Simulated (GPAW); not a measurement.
# Screening of a field by 1T-GeS2 monolayer

How does 1T-GeS2 monolayer screen a perpendicular field?

Main program and level: GPAW 26.7.0; GPAW, PAW setups; layer in a repeated cell with vacuum, relaxation of atoms and in-plane cell, in the first sound run; inputs show where later runs differ.

### 1. Starting point

The cell holds 3 atoms: 2 S and 1 Ge. Its edges and angles: a = 3.450 Å, b = 3.450 Å, c = 19.789 Å, α = 90.0°, β = 90.0°, γ = 120.0°. Vacuum lies along c.

### 2. Relaxation

Forces are removed first; all later runs use this geometry.

run.py

```python
import json
import numpy as np
from ase import Atoms
from ase.filters import FrechetCellFilter
from ase.optimize import BFGS
from gpaw import GPAW, PW

slab = Atoms(
    ['S', 'Ge', 'S'],
    positions=[
        [1.72500, 0.99593, 9.00000],
        [0.00000, 0.00000, 9.89443],
        [-0.00000, 1.99186, 10.78885]],
    cell=[[3.45, 0.0, 0.0], [-1.725, 2.98779, 0.0], [0.0, 0.0, 19.7889]],
    pbc=[True, True, True])

slab.calc = GPAW(mode=PW(600), xc='PBE', kpts={'size': (9, 9, 1), 'gamma': True},
                 occupations={'name': 'fermi-dirac', 'width': 0.05}, nbands='200%',
                 convergence={'density': 1e-05}, maxiter=200,
                 symmetry={'tolerance': 1e-3}, txt='slab.txt')
result = {}
# The in-plane cell is free; stress needs a cell that repeats along all three vectors
path = []
opt = BFGS(FrechetCellFilter(slab, mask=[1, 1, 0, 0, 0, 1]), maxstep=0.2)
opt.attach(lambda: path.append((slab.get_potential_energy(), slab.positions.tolist(), slab.get_forces().tolist())))
result['relaxed'] = bool(opt.run(fmax=0.02, steps=45))
result['path'] = path
result['cell'] = slab.cell.tolist()
print('in-plane lattice', slab.cell.cellpar().round(4)[[0, 1, 5]])
energy = slab.get_potential_energy()
fermi = slab.calc.get_fermi_level()
v = slab.calc.get_electrostatic_potential().mean((0, 1)) - fermi
n = slab.calc.get_pseudo_density().mean((0, 1))
L = slab.cell[2, 2]
z = np.arange(len(v)) * L / len(v)
low, high = slab.positions[:, 2].min(), slab.positions[:, 2].max()
below, above = np.interp([low - 6.8, high + 6.8], z, v)
slopes = [np.interp(x, z, np.gradient(v, z)) for x in (low - 6.8, high + 6.8)]
eps = np.array([[slab.calc.get_eigenvalues(k, s) for k in range(len(slab.calc.get_ibz_k_points()))]
                for s in range(slab.calc.get_number_of_spins())]) - fermi
top, bottom = eps[eps < 0].max(), eps[eps > 0].min()
dipole = slab.get_dipole_moment()[2]
print(f'energy {energy:.4f} eV, Fermi level {fermi:.4f} eV, dipole {dipole:.5f} e A')
print(f'potential 6.8 A off the faces, from the Fermi level: lower {below:.4f} eV, upper {above:.4f} eV')
print(f'slope of the potential there: lower {slopes[0]:.5f}, upper {slopes[1]:.5f} eV/A')
print(f'nearest levels on the mesh: {top:.4f} and {bottom:.4f} eV')
print('magnetic moment', round(slab.get_magnetic_moment(), 3))
result.update(energy=energy, fermi=fermi, dipole=dipole, below=below, above=above, slopes=slopes, edges=[top, bottom],
              z=z.tolist(), v=v.tolist(), n=n.tolist(), positions=slab.positions.tolist(),
              forces=slab.get_forces(apply_constraint=False).tolist(), moments=slab.get_magnetic_moments().tolist())
json.dump(result, open('result.json', 'w'))
```

Started as:

```bash
$ OMP_NUM_THREADS=1 OPENBLAS_NUM_THREADS=1 python run.py
```

What it wrote:

```text
Step          Energy          fmax
BFGS:    0       -9.974455        6.486766
BFGS:    1      -11.597424        4.272623
BFGS:    2      -12.739254        1.842253
BFGS:    3      -12.941526        0.943115
BFGS:    4      -13.023267        1.144098
BFGS:    5      -13.104204        1.232520
BFGS:    6      -13.206144        1.011084
BFGS:    7      -13.296080        0.575805
BFGS:    8      -13.339730        0.080093
BFGS:    9      -13.340699        0.002234
in-plane lattice [  3.4424   3.4424 120.    ]
energy -13.3407 eV, Fermi level -2.7103 eV, dipole 0.00017 e A
potential 6.8 A off the faces, from the Fermi level: lower 6.0551 eV, upper 6.0564 eV
slope of the potential there: lower -0.00049, upper -0.00032 eV/A
nearest levels on the mesh: -0.4144 and 0.4008 eV
magnetic moment 0.0
```

It took 3.9 min on 1 thread of Arm Neoverse V1, shared host; peak memory 0.29 GiB.

Numbers from this step:

```
dipole along the normal                    : 1.67e-4 e·Å
levels nearest the Fermi level on the mesh : -0.4144, 0.4008 eV from the Fermi level
```

The electrostatic potential energy of an electron (without an applied field's), less the Fermi level, planar mean by z:

| z (Å) | electrostatic potential energy of an electron (without an applied field's), less the Fermi level, planar mean (eV) |
| --- | --- |
| 0.0 | 6.06 |
| 0.5 | 6.06 |
| 1.0 | 6.06 |
| 1.5 | 6.06 |
| 2.0 | 6.05 |
| 2.5 | 6.05 |
| 3.0 | 6.05 |
| 3.5 | 6.05 |
| 4.0 | 6.05 |
| 4.5 | 6.05 |
| 5.0 | 6.05 |
| 5.5 | 6.05 |
| 6.0 | 6.03 |
| 6.5 | 5.96 |
| 7.0 | 5.64 |
| 7.5 | 4.07 |
| 8.0 | -2.78 |
| 8.5 | -15.3 |
| 9.0 | -6.26 |
| 9.5 | -8.96 |
| 10.0 | -14.5 |
| 10.5 | -5.73 |
| 11.0 | -10.5 |
| 11.5 | -11.4 |
| 12.0 | 1.26 |
| 12.5 | 5.03 |
| 13.0 | 5.84 |
| 13.5 | 6.01 |
| 14.0 | 6.05 |
| 14.5 | 6.06 |
| 15.0 | 6.06 |
| 15.5 | 6.06 |
| 16.0 | 6.06 |
| 16.5 | 6.06 |
| 17.0 | 6.06 |
| 17.5 | 6.06 |
| 18.0 | 6.06 |
| 18.5 | 6.06 |
| 19.0 | 6.06 |
| 19.5 | 6.06 |

Table of pseudo valence density, planar mean by z:

z (Å), pseudo valence density, planar mean (e/Å³) and a bar from the least value:
```
     0.00      0.000 
     0.53      0.000 
     1.06      0.000 
     1.59      0.000 
     2.12      0.000 
     2.65      0.000 
     3.18      0.000 
     3.71      0.000 
     4.24      0.000 
     4.77      0.000 
     5.30      0.000 
     5.83      0.001 
     6.36      0.003 
     6.89      0.016 #
     7.42      0.082 ######
     7.95      0.291 ####################
     8.48      0.339 #######################
     9.01      0.437 ##############################
     9.54      0.306 #####################
    10.07      0.138 #########
    10.60      0.415 ############################
    11.13      0.396 ###########################
    11.66      0.351 ########################
    12.19      0.135 #########
    12.72      0.028 ##
    13.25      0.005 
    13.78      0.001 
    14.31      0.000 
    14.84      0.000 
    15.37      0.000 
    15.90      0.000 
    16.43      0.000 
    16.96      0.000 
    17.49      0.000 
    18.02      0.000 
    18.55      0.000 
    19.08      0.000 
    19.61      0.000
```

The relaxation lowered the energy of the cell by 3.37 eV (energies extrapolated to zero smearing; the optimiser's log prints free energies). The largest force left on a free atom is 0.0014 eV/Å.

### 3. Plane waves, PBE

The work function is the vacuum plateau of the electrostatic potential less the Fermi level; a dipole layer lets the two faces have plateaus of their own.

This step: GPAW, PAW setups; slab in vacuum (GPAW 26.7.0).

The cell differs from the one that the last finished run ended in (c 19.789 → 20.794 Å).

run.py: that of step 2 with these lines changed.

```diff
@@ -3,4 +3,2 @@
 from ase import Atoms
-from ase.filters import FrechetCellFilter
-from ase.optimize import BFGS
 from gpaw import GPAW, PW
@@ -10,21 +8,14 @@
     positions=[
-        [1.72500, 0.99593, 9.00000],
-        [0.00000, 0.00000, 9.89443],
-        [-0.00000, 1.99186, 10.78885]],
-    cell=[[3.45, 0.0, 0.0], [-1.725, 2.98779, 0.0], [0.0, 0.0, 19.7889]],
-    pbc=[True, True, True])
+        [1.72118, 0.99373, 9.00000],
+        [-0.00000, -0.00000, 10.39709],
+        [0.00000, 1.98745, 11.79418]],
+    cell=[[3.44236, 0.0, 0.0], [-1.72118, 2.98118, 0.0], [0.0, 0.0, 20.7942]],
+    pbc=[True, True, False])
 
-slab.calc = GPAW(mode=PW(600), xc='PBE', kpts={'size': (9, 9, 1), 'gamma': True},
+slab.calc = GPAW(mode=PW(400), xc='PBE', kpts={'size': (9, 9, 1), 'gamma': True},
                  occupations={'name': 'fermi-dirac', 'width': 0.05}, nbands='200%',
                  convergence={'density': 1e-05}, maxiter=200,
+                 poissonsolver={'dipolelayer': 'xy'},
                  symmetry={'tolerance': 1e-3}, txt='slab.txt')
 result = {}
-# The in-plane cell is free; stress needs a cell that repeats along all three vectors
-path = []
-opt = BFGS(FrechetCellFilter(slab, mask=[1, 1, 0, 0, 0, 1]), maxstep=0.2)
-opt.attach(lambda: path.append((slab.get_potential_energy(), slab.positions.tolist(), slab.get_forces().tolist())))
-result['relaxed'] = bool(opt.run(fmax=0.02, steps=45))
-result['path'] = path
-result['cell'] = slab.cell.tolist()
-print('in-plane lattice', slab.cell.cellpar().round(4)[[0, 1, 5]])
 energy = slab.get_potential_energy()
```

What it wrote:

```text
energy -13.3153 eV, Fermi level -2.8728 eV, dipole 0.00046 e A
potential 6.8 A off the faces, from the Fermi level: lower 6.0552 eV, upper 6.0586 eV
slope of the potential there: lower -0.00010, upper 0.00010 eV/A
nearest levels on the mesh: -0.4150 and 0.4013 eV
magnetic moment 0.0
```

It took 11 s on 1 thread; peak memory 0.2 GiB.

Numbers from this step:

* dipole along the normal: 4.56e-4 e·Å
* levels nearest the Fermi level on the mesh: -0.4150, 0.4013 eV from the Fermi level
* upper work function: 6.059 eV
* lower work function: 6.055 eV
* upper ionisation energy: 6.474 eV

Table of electrostatic potential energy of an electron (without an applied field's), less the Fermi level, planar mean by z:

| z (Å) | electrostatic potential energy of an electron (without an applied field's), less the Fermi level, planar mean (eV) |
| --- | --- |
| 0.0 | 6.06 |
| 0.5 | 6.06 |
| 1.0 | 6.06 |
| 1.5 | 6.06 |
| 2.0 | 6.06 |
| 2.5 | 6.06 |
| 3.0 | 6.06 |
| 3.5 | 6.06 |
| 4.0 | 6.05 |
| 4.5 | 6.05 |
| 5.0 | 6.05 |
| 5.5 | 6.05 |
| 6.0 | 6.05 |
| 6.5 | 6.04 |
| 7.0 | 5.97 |
| 7.5 | 5.64 |
| 8.0 | 4.09 |
| 8.5 | -2.74 |
| 9.0 | -15.3 |
| 9.5 | -6.35 |
| 10.0 | -8.91 |
| 10.5 | -14.6 |
| 11.0 | -5.82 |
| 11.5 | -10.4 |
| 12.0 | -11.4 |
| 12.5 | 1.19 |
| 13.0 | 5.03 |
| 13.5 | 5.84 |
| 14.0 | 6.01 |
| 14.5 | 6.05 |
| 15.0 | 6.06 |
| 15.5 | 6.06 |
| 16.0 | 6.06 |
| 16.5 | 6.06 |
| 17.0 | 6.06 |
| 17.5 | 6.06 |
| 18.0 | 6.06 |
| 18.5 | 6.06 |
| 19.0 | 6.06 |
| 19.5 | 6.06 |
| 20.0 | 6.06 |
| 20.5 | 6.06 |

Pseudo valence density, planar mean against z:

z (Å), pseudo valence density, planar mean (e/Å³) and a bar:
```
      5.0      0.000 
      5.5      0.000 
      6.0      0.000 
      6.5      0.001 
      7.0      0.005 
      7.5      0.023 ##
      8.0      0.104 #######
      8.5      0.305 #####################
      9.0      0.357 #########################
      9.5      0.435 ##############################
     10.0      0.326 ######################
     10.5      0.103 #######
     11.0      0.396 ###########################
     11.5      0.433 ##############################
     12.0      0.347 ########################
     12.5      0.218 ###############
     13.0      0.056 ####
     13.5      0.012 #
     14.0      0.003 
     14.5      0.001 
     15.0      0.000 
     15.5      0.000
```

The layer is gapped, so the Fermi level lies somewhere inside the gap, set by smearing and numerics, and these work functions are no property of the material; the band edges below the vacuum level are. The potential is flat to 1.0e-4 eV/Å where it is read, so the vacuum is wide enough.

### 4. Field on

A uniform field along the normal polarises the slab; the atoms stay fixed, so this is the electronic response alone.

run.py: that of step 3 with these lines changed.

```diff
@@ -4,2 +4,3 @@
 from gpaw import GPAW, PW
+from gpaw.external import ConstantElectricField
 
@@ -18,2 +19,3 @@
                  poissonsolver={'dipolelayer': 'xy'},
+                 external=ConstantElectricField(-0.2, [0, 0, 1]),
                  symmetry={'tolerance': 1e-3}, txt='slab.txt')
```

What it wrote:

```text
energy -13.3206 eV, Fermi level -2.8744 eV, dipole -0.05362 e A
potential 6.8 A off the faces, from the Fermi level: lower 5.5863 eV, upper 6.5318 eV
slope of the potential there: lower -0.00010, upper 0.00010 eV/A
nearest levels on the mesh: -0.4148 and 0.4012 eV
magnetic moment 0.0
```

Run time: 33 s. Hardware: 1 thread; peak memory 0.26 GiB.

This step gave:

```yaml
dipole_along_the_normal: -0.05362 e·Å
levels_nearest_the_fermi_level_on_the_mesh: -0.4148, 0.4012 eV from the Fermi level
potential_below_the_slab_the_applied_field_s_own_ramp_left_out: 5.586 eV from the Fermi level
potential_above_the_slab_the_applied_field_s_own_ramp_left_out: 6.532 eV from the Fermi level
```

The electrostatic potential energy of an electron (without an applied field's), less the Fermi level, planar mean by z:

z (Å), electrostatic potential energy of an electron (without an applied field's), less the Fermi level, planar mean (eV) and a bar from the least value:
```
      0.0        6.1 #############################
      0.5        5.6 #############################
      1.0        5.6 #############################
      1.5        5.6 #############################
      2.0        5.6 #############################
      2.5        5.6 #############################
      3.0        5.6 #############################
      3.5        5.6 #############################
      4.0        5.6 #############################
      4.5        5.6 #############################
      5.0        5.6 #############################
      5.5        5.6 #############################
      6.0        5.6 #############################
      6.5        5.6 #############################
      7.0        5.5 #############################
      7.5        5.2 ############################
      8.0        3.7 ##########################
      8.5       -3.1 #################
      9.0      -15.6 
      9.5       -6.5 ############
     10.0       -9.0 #########
     10.5      -14.6 #
     11.0       -5.7 #############
     11.5      -10.2 #######
     12.0      -11.1 ######
     12.5        1.6 #######################
     13.0        5.5 #############################
     13.5        6.3 ##############################
     14.0        6.5 ##############################
     14.5        6.5 ##############################
     15.0        6.5 ##############################
     15.5        6.5 ##############################
     16.0        6.5 ##############################
     16.5        6.5 ##############################
     17.0        6.5 ##############################
     17.5        6.5 ##############################
     18.0        6.5 ##############################
     18.5        6.5 ##############################
     19.0        6.5 ##############################
     19.5        6.5 ##############################
     20.0        6.5 ##############################
     20.5        6.4 ##############################
```

Force by atom:

| atom | x (eV/Å) | y (eV/Å) | z (eV/Å) | size |
| --- | --- | --- | --- | --- |
| S1 | 0.0000 | 0.0000 | 0.0298 | 0.0298 |
| Ge2 | 0.0000 | 0.0000 | -0.0620 | 0.0620 |
| S3 | 0.0000 | 0.0000 | 0.0319 | 0.0319 |

The dipole is now -0.0536 e Å, against 4.6e-4 in the run without a field.

### 5. In a field

run.py: that of step 4 with these lines changed.

```diff
@@ -19,3 +19,3 @@
                  poissonsolver={'dipolelayer': 'xy'},
-                 external=ConstantElectricField(-0.2, [0, 0, 1]),
+                 external=ConstantElectricField(-0.1, [0, 0, 1]),
                  symmetry={'tolerance': 1e-3}, txt='slab.txt')
```

What it wrote:

```text
energy -13.3166 eV, Fermi level -2.8732 eV, dipole -0.02681 e A
potential 6.8 A off the faces, from the Fermi level: lower 5.8211 eV, upper 6.2938 eV
slope of the potential there: lower -0.00010, upper 0.00010 eV/A
nearest levels on the mesh: -0.4149 and 0.4013 eV
magnetic moment 0.0
```

It took 33 s on 1 thread; peak memory 0.25 GiB.

Numbers from this step:

```yaml
dipole_along_the_normal: -0.02681 e·Å
levels_nearest_the_fermi_level_on_the_mesh: -0.4149, 0.4013 eV from the Fermi level
potential_below_the_slab_the_applied_field_s_own_ramp_left_out: 5.821 eV from the Fermi level
potential_above_the_slab_the_applied_field_s_own_ramp_left_out: 6.294 eV from the Fermi level
```

Table of electrostatic potential energy of an electron (without an applied field's), less the Fermi level, planar mean by z:

| z (Å) | electrostatic potential energy of an electron (without an applied field's), less the Fermi level, planar mean (eV) |
| --- | --- |
| 0.0 | 6.06 |
| 0.5 | 5.82 |
| 1.0 | 5.82 |
| 1.5 | 5.82 |
| 2.0 | 5.82 |
| 2.5 | 5.82 |
| 3.0 | 5.82 |
| 3.5 | 5.82 |
| 4.0 | 5.82 |
| 4.5 | 5.82 |
| 5.0 | 5.82 |
| 5.5 | 5.82 |
| 6.0 | 5.82 |
| 6.5 | 5.80 |
| 7.0 | 5.74 |
| 7.5 | 5.42 |
| 8.0 | 3.88 |
| 8.5 | -2.92 |
| 9.0 | -15.5 |
| 9.5 | -6.43 |
| 10.0 | -8.95 |
| 10.5 | -14.6 |
| 11.0 | -5.77 |
| 11.5 | -10.3 |
| 12.0 | -11.3 |
| 12.5 | 1.38 |
| 13.0 | 5.25 |
| 13.5 | 6.07 |
| 14.0 | 6.24 |
| 14.5 | 6.28 |
| 15.0 | 6.29 |
| 15.5 | 6.29 |
| 16.0 | 6.29 |
| 16.5 | 6.29 |
| 17.0 | 6.29 |
| 17.5 | 6.29 |
| 18.0 | 6.29 |
| 18.5 | 6.29 |
| 19.0 | 6.29 |
| 19.5 | 6.29 |
| 20.0 | 6.29 |
| 20.5 | 6.24 |

The dipole is now -0.0268 e Å, against 4.6e-4 in the run without a field.

### 6. In a field

run.py: that of step 5 with these lines changed.

```diff
@@ -19,3 +19,3 @@
                  poissonsolver={'dipolelayer': 'xy'},
-                 external=ConstantElectricField(-0.1, [0, 0, 1]),
+                 external=ConstantElectricField(-0.05, [0, 0, 1]),
                  symmetry={'tolerance': 1e-3}, txt='slab.txt')
```

What it wrote:

```text
energy -13.3156 eV, Fermi level -2.8729 eV, dipole -0.01340 e A
potential 6.8 A off the faces, from the Fermi level: lower 5.9388 eV, upper 6.1752 eV
slope of the potential there: lower -0.00010, upper 0.00010 eV/A
nearest levels on the mesh: -0.4150 and 0.4013 eV
magnetic moment 0.0
```

The job ended after 33 s (1 thread; peak memory 0.26 GiB).

### 7. In a field

run.py: that of step 6 with these lines changed.

```diff
@@ -19,3 +19,3 @@
                  poissonsolver={'dipolelayer': 'xy'},
-                 external=ConstantElectricField(-0.05, [0, 0, 1]),
+                 external=ConstantElectricField(0.05, [0, 0, 1]),
                  symmetry={'tolerance': 1e-3}, txt='slab.txt')
```

What it wrote:

```text
energy -13.3156 eV, Fermi level -2.8729 eV, dipole 0.01340 e A
potential 6.8 A off the faces, from the Fermi level: lower 6.1752 eV, upper 5.9388 eV
slope of the potential there: lower -0.00010, upper 0.00010 eV/A
nearest levels on the mesh: -0.4150 and 0.4013 eV
magnetic moment 0.0
```

Run time: 33 s. Hardware: 1 thread; peak memory 0.25 GiB.

Electrostatic potential energy of an electron (without an applied field's), less the Fermi level, planar mean against z:

z (Å), electrostatic potential energy of an electron (without an applied field's), less the Fermi level, planar mean (eV) and a bar from the least value:
```
      0.0        6.1 ##############################
      0.5        6.2 ##############################
      1.0        6.2 ##############################
      1.5        6.2 ##############################
      2.0        6.2 ##############################
      2.5        6.2 ##############################
      3.0        6.2 ##############################
      3.5        6.2 ##############################
      4.0        6.2 ##############################
      4.5        6.2 ##############################
      5.0        6.2 ##############################
      5.5        6.2 ##############################
      6.0        6.2 ##############################
      6.5        6.2 ##############################
      7.0        6.1 ##############################
      7.5        5.8 #############################
      8.0        4.2 ###########################
      8.5       -2.7 ##################
      9.0      -15.3 
      9.5       -6.3 #############
     10.0       -8.9 #########
     10.5      -14.6 #
     11.0       -5.8 #############
     11.5      -10.4 #######
     12.0      -11.5 #####
     12.5        1.1 #######################
     13.0        4.9 ############################
     13.5        5.7 #############################
     14.0        5.9 ##############################
     14.5        5.9 ##############################
     15.0        5.9 ##############################
     15.5        5.9 ##############################
     16.0        5.9 ##############################
     16.5        5.9 ##############################
     17.0        5.9 ##############################
     17.5        5.9 ##############################
     18.0        5.9 ##############################
     18.5        5.9 ##############################
     19.0        5.9 ##############################
     19.5        5.9 ##############################
     20.0        5.9 ##############################
     20.5        6.0 ##############################
```

(Continued in part 2 of 2.)

[Logs are printed without paths, hosts, clocks, repeated set-up lines and the standing remarks that a program may print on its own settings, such as how far it seeks lower states.]

[Hosts, paths, dates, database ids (printed as entryN), source tags and the programs' standing remarks are cut or masked in the printed files.]
